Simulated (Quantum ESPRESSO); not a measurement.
# In2Ni3S2: which magnetic order is lowest

Wanted: the moments of In2Ni3S2 and the energy of each order that was tried.

Method: PBEsol; plane waves with GBRV 1.5 PBEsol potentials, no spin-orbit coupling, in Quantum ESPRESSO 7.5.

## 1. Starting point

It takes space group R-3m (No. 166, trigonal). The conventional cell has a = 5.378 Å, b = 5.378 Å, c = 13.482 Å, α = 90.00°, β = 90.00°, γ = 120.00°. Nearest to In lie 6 Ni at 2.69 Å and 2 S at 3.01 Å. Nearest to In lie 6 Ni at 2.73 Å and 6 S at 3.20 Å. Nearest to Ni lie 2 S at 2.15 Å. Nearest to S lie 3 Ni at 2.15 Å and 4 In at 3.01 to 3.20 Å. Farther neighbours and most contacts between anions are not listed.

As a file:

```cif
data_structure
_symmetry_space_group_name_H-M 'R-3m:H'
_symmetry_Int_Tables_number 166
_cell_length_a 5.3777
_cell_length_b 5.3777
_cell_length_c 13.4821
_cell_angle_alpha 90.000
_cell_angle_beta 90.000
_cell_angle_gamma 120.000
_cell_volume 337.66
loop_
_atom_site_label
_atom_site_type_symbol
_atom_site_symmetry_multiplicity
_atom_site_Wyckoff_symbol
_atom_site_fract_x
_atom_site_fract_y
_atom_site_fract_z
_atom_site_occupancy
In1 In 3 b 0.66667 0.33333 0.83333 1
In2 In 3 a 0.00000 0.00000 0.00000 1
Ni1 Ni 9 d 0.66667 0.83333 0.83333 1
S1 S 6 c 0.00000 0.00000 0.72308 1
```

The cell comes from Materials Project 2023-11-01, a database of computed structures, and need not be the stable phase.

## 2. Run 1, typed as ferro +++

The signs are those of the starting moments on the seeded atoms, the atoms that are given a moment.

The input, pw.in:

```
&CONTROL
  calculation = 'scf'
  prefix = 'pwscf'
  outdir = './tmp'
  pseudo_dir = './pseudo'
  disk_io = 'nowf'
/
&SYSTEM
  ibrav = 0
  celldm(1) = 8
  nat = 7
  ntyp = 3
  ecutwfc = 40
  ecutrho = 280
  nbnd = 60
  occupations = 'smearing'
  smearing = 'fd'
  degauss = 0.00734986
  nspin = 2
  starting_magnetization(1) = 0
  starting_magnetization(2) = 0.0556
  starting_magnetization(3) = 0
/
&ELECTRONS
  conv_thr = 1.4d-08
  electron_maxstep = 150
  mixing_beta = 0.3
/
ATOMIC_SPECIES
In    114.8180 in_pbesol_v1.4.uspp.F.UPF
Ni     58.6934 ni_pbesol_v1.4.uspp.F.UPF
S      32.0600 s_pbesol_v1.4.uspp.F.UPF
CELL_PARAMETERS alat
   0.6351469175401    0.3667022438124    1.0615618032122
  -0.6351469175401    0.3667022438124    1.0615618032122
   0.0000000000000   -0.7334044876484    1.0615618032122
ATOMIC_POSITIONS crystal
In      0.5000000000    0.5000000000    0.5000000000
In      0.0000000000    0.0000000000    0.0000000000
Ni      0.5000000000    0.0000000000    0.0000000000
Ni      0.0000000000    0.5000000000    0.0000000000
Ni      0.0000000000    0.0000000000    0.5000000000
S       0.7230808100    0.7230808100    0.7230808100
S       0.2769191900    0.2769191900    0.2769191900
K_POINTS automatic
8 8 8 0 0 0
```

Launch:

```bash
OMP_NUM_THREADS=1 mpirun -n 4 pw.x -nk 4 -in pw.in > pw.out
```

What it wrote:

```text
Program PWSCF v.7.5 starts

     Message from routine setup:
     using ibrav=0 with symmetry is DISCOURAGED, use correct ibrav instead

     K-points division:     npool     =       4
     Subspace diagonalization in iterative solution of the eigenvalue problem:

     G-vector sticks info
     --------------------
     sticks:   dense  smooth     PW     G-vecs:    dense   smooth      PW
     Sum        2041    1161    357                60111    26009    4351

     Using Slab Decomposition

     bravais-lattice index     =            0
     lattice parameter (alat)  =       8.0000  a.u.
     unit-cell volume          =     759.5463 (a.u.)^3
     number of atoms/cell      =            7
     number of atomic types    =            3
     number of electrons       =        92.00
     number of Kohn-Sham states=           60
     kinetic-energy cutoff     =      40.0000  Ry
     charge density cutoff     =     280.0000  Ry
     scf convergence threshold =      1.4E-08
     mixing beta               =       0.3000
     number of iterations used =            8  plain     mixing
     Exchange-correlation= SLA  PW   PSX  PSC
                           (   1   4  10   8   0   0   0)

     celldm(1)=   8.000000  celldm(2)=   0.000000  celldm(3)=   0.000000
     celldm(4)=   0.000000  celldm(5)=   0.000000  celldm(6)=   0.000000

     crystal axes: (cart. coord. in units of alat)
               a(1) = (   0.635147   0.366702   1.061562 )
               a(2) = (  -0.635147   0.366702   1.061562 )
               a(3) = (   0.000000  -0.733404   1.061562 )

     reciprocal axes: (cart. coord. in units 2 pi/alat)
               b(1) = (  0.787219  0.454501  0.314003 )
               b(2) = ( -0.787219  0.454501  0.314003 )
               b(3) = (  0.000000 -0.909003  0.314003 )

     PseudoPot. # 1 for In read from file:
     in_pbesol_v1.4.uspp.F.UPF
     Pseudo is Ultrasoft + core correction, Zval = 13.0
     Generated by new atomic code, or converted to UPF format
     Using radial grid of  889 points,  6 beta functions with:
                l(1) =   0
                l(2) =   0
                l(3) =   1
                l(4) =   1
                l(5) =   2
                l(6) =   2
     Q(r) pseudized with  6 coefficients,  rinner =    1.400   1.400   1.400
                                                       1.400   1.400

     PseudoPot. # 2 for Ni read from file:
     ni_pbesol_v1.4.uspp.F.UPF
     Pseudo is Ultrasoft + core correction, Zval = 18.0
     Generated by new atomic code, or converted to UPF format
     Using radial grid of  865 points,  6 beta functions with:
                l(1) =   0
                l(2) =   0
                l(3) =   1
                l(4) =   1
                l(5) =   2
                l(6) =   2
     Q(r) pseudized with 10 coefficients,  rinner =    0.980   0.980   0.980
                                                       0.980   0.980

     PseudoPot. # 3 for S  read from file:
     s_pbesol_v1.4.uspp.F.UPF
     Pseudo is Ultrasoft + core correction, Zval =  6.0
     Generated by new atomic code, or converted to UPF format
     Using radial grid of  907 points,  6 beta functions with:
                l(1) =   0
                l(2) =   0
                l(3) =   1
                l(4) =   1
                l(5) =   2
                l(6) =   2
     Q(r) pseudized with  8 coefficients,  rinner =    1.300   1.300   1.300
                                                       1.300   1.300

     atomic species   valence    mass     pseudopotential
     In               13.00   114.81800     In( 1.00)
     Ni               18.00    58.69340     Ni( 1.00)
     S                 6.00    32.06000     S ( 1.00)

     Starting magnetic structure
     atomic species   magnetization
     In              0.000
     Ni              0.056
     S               0.000

     12 Sym. Ops., with inversion, found

   Cartesian axes

     site n.     atom                  positions (alat units)
         1        In     tau(   1) = (   0.0000000  -0.0000000   1.5923427  )
         2        In     tau(   2) = (   0.0000000   0.0000000   0.0000000  )
         3        Ni     tau(   3) = (   0.3175735   0.1833511   0.5307809  )
         4        Ni     tau(   4) = (  -0.3175735   0.1833511   0.5307809  )
         5        Ni     tau(   5) = (   0.0000000  -0.3667022   0.5307809  )
         6        S      tau(   6) = (   0.0000000  -0.0000000   2.3027849  )
         7        S      tau(   7) = (   0.0000000  -0.0000000   0.8819005  )

     number of k points=    65  Fermi-Dirac smearing, width (Ry)=  0.0073
                       cart. coord. in units 2pi/alat
        k(    1) = (   0.0000000   0.0000000   0.0000000), wk =   0.0019531
        k(    2) = (   0.0000000  -0.1136253   0.0392503), wk =   0.0117188
        k(    3) = (   0.0000000  -0.2272507   0.0785007), wk =   0.0117188
        k(    4) = (   0.0000000  -0.3408760   0.1177510), wk =   0.0117188
        k(    5) = (  -0.0000000   0.4545014  -0.1570014), wk =   0.0058594
        [... 60 further k-points ...]

     Dense  grid:    60111 G-vectors     FFT dimensions: (  60,  60,  60)

     Smooth grid:    26009 G-vectors     FFT dimensions: (  45,  45,  45)

     Check: negative core charge=   -0.000006
     Generating pointlists ...
     new r_m :   0.2620 (alat units)  2.0960 (a.u.) for type    1
     new r_m :   0.2094 (alat units)  1.6754 (a.u.) for type    2
     new r_m :   0.2094 (alat units)  1.6754 (a.u.) for type    3

     Initial potential from superposition of free atoms

     starting charge      82.9999, renormalised to      92.0000
     Starting wfcs are   65 randomized atomic wfcs

     Self-consistent Calculation

     iteration #  1     ecut=    40.00 Ry     beta= 0.30
     Davidson diagonalization with overlap
     ethr =  1.00E-02,  avg # of iterations =  7.8

     total energy              =   -1288.90847092 Ry
     estimated scf accuracy    <     181.57630977 Ry

     total magnetization       =     0.32 Bohr mag/cell
     absolute magnetization    =     0.34 Bohr mag/cell

     iteration #  2     ecut=    40.00 Ry     beta= 0.30
     Davidson diagonalization with overlap
     ethr =  1.00E-02,  avg # of iterations =  4.1

     total energy              =   -1341.60961195 Ry
     estimated scf accuracy    <      72.50308518 Ry

     total magnetization       =     0.13 Bohr mag/cell
     absolute magnetization    =     0.16 Bohr mag/cell

     iteration #  3     ecut=    40.00 Ry     beta= 0.30
     Davidson diagonalization with overlap
     ethr =  1.00E-02,  avg # of iterations =  2.1

     total energy              =   -1341.03186670 Ry
     estimated scf accuracy    <      12.43010992 Ry

     total magnetization       =     0.06 Bohr mag/cell
     absolute magnetization    =     0.23 Bohr mag/cell

     [... further iterations left out ...]

     iteration # 14     ecut=    40.00 Ry     beta= 0.30
     Davidson diagonalization with overlap
     ethr =  2.32E-08,  avg # of iterations =  2.0

     total energy              =   -1343.88942258 Ry
     estimated scf accuracy    <       0.00000184 Ry

     total magnetization       =     0.00 Bohr mag/cell
     absolute magnetization    =     0.01 Bohr mag/cell

     iteration # 15     ecut=    40.00 Ry     beta= 0.30
     Davidson diagonalization with overlap
     ethr =  2.00E-09,  avg # of iterations =  2.8

     total energy              =   -1343.88942353 Ry
     estimated scf accuracy    <       0.00000085 Ry

     total magnetization       =     0.00 Bohr mag/cell
     absolute magnetization    =     0.00 Bohr mag/cell

     iteration # 16     ecut=    40.00 Ry     beta= 0.30
     Davidson diagonalization with overlap
     ethr =  9.29E-10,  avg # of iterations =  1.5

     total energy              =   -1343.88942368 Ry
     estimated scf accuracy    <       0.00000004 Ry

     total magnetization       =     0.00 Bohr mag/cell
     absolute magnetization    =     0.00 Bohr mag/cell

     iteration # 17     ecut=    40.00 Ry     beta= 0.30
     Davidson diagonalization with overlap
     ethr =  4.65E-11,  avg # of iterations =  4.5

     Magnetic moment per site  (integrated on atomic sphere of radius R)
     atom   1 (R=0.262)  charge= 10.6977  magn=  0.0000
     atom   2 (R=0.262)  charge= 10.6641  magn= -0.0000
     atom   3 (R=0.209)  charge= 15.9831  magn=  0.0001
     atom   4 (R=0.209)  charge= 15.9831  magn=  0.0001
     atom   5 (R=0.209)  charge= 15.9831  magn=  0.0001
     atom   6 (R=0.209)  charge=  3.3667  magn=  0.0000
     atom   7 (R=0.209)  charge=  3.3667  magn=  0.0000

     End of self-consistent calculation

     Number of k-points >= 100: set verbosity='high' to print the bands.

     the Fermi energy is    12.5580 ev

!    total energy              =   -1343.88942380 Ry
     estimated scf accuracy    <          4.2E-09 Ry
     smearing contrib. (-TS)   =      -0.00785468 Ry
     internal energy E=F+TS    =   -1343.88156911 Ry

     The total energy is F=E-TS. E is the sum of the following terms:
     one-electron contribution =    -953.36623275 Ry
     hartree contribution      =     533.09743497 Ry
     xc contribution           =    -197.46018148 Ry
     ewald contribution        =    -726.15258985 Ry

     total magnetization       =     0.00 Bohr mag/cell
     absolute magnetization    =     0.00 Bohr mag/cell

     convergence has been achieved in  17 iterations

=------------------------------------------------------------------------------=
   JOB DONE.
=------------------------------------------------------------------------------=
```

Wall time 13 min (4 MPI ranks of Intel Xeon at 2.50GHz (Skylake/Cascade Lake), shared host); peak memory 1 GiB.

Spin moment in the atom's sphere by atom:

| atom | spin moment in the atom's sphere (μB) |
| --- | --- |
| In1 | 0.0000 |
| In2 | 0.0000 |
| Ni3 | 0.0001 |
| Ni4 | 0.0001 |
| Ni5 | 0.0001 |
| S6 | 0.0000 |
| S7 | 0.0000 |

Numbers from this step:

```
smearing term TS       : 0.1069 eV
magnetization          : 0 μB
absolute magnetization : 0 μB
final state            : non-magnetic
```

[end of part 1 of 2]

[Logs and program files are shortened in this print: banners, set-up blocks, solver, clock and traceback lines can be left out without a mark of their own.]

[Logs are printed without paths, hosts, clocks, repeated set-up lines and the standing remarks that a program may print on its own settings, such as how far it seeks lower states.]

[Hosts, paths, dates, database ids (printed as entryN), source tags and the programs' standing remarks are cut or masked in the printed files.]

[Where a cell is said to come from a database of computed structures, the database is the Materials Project.]
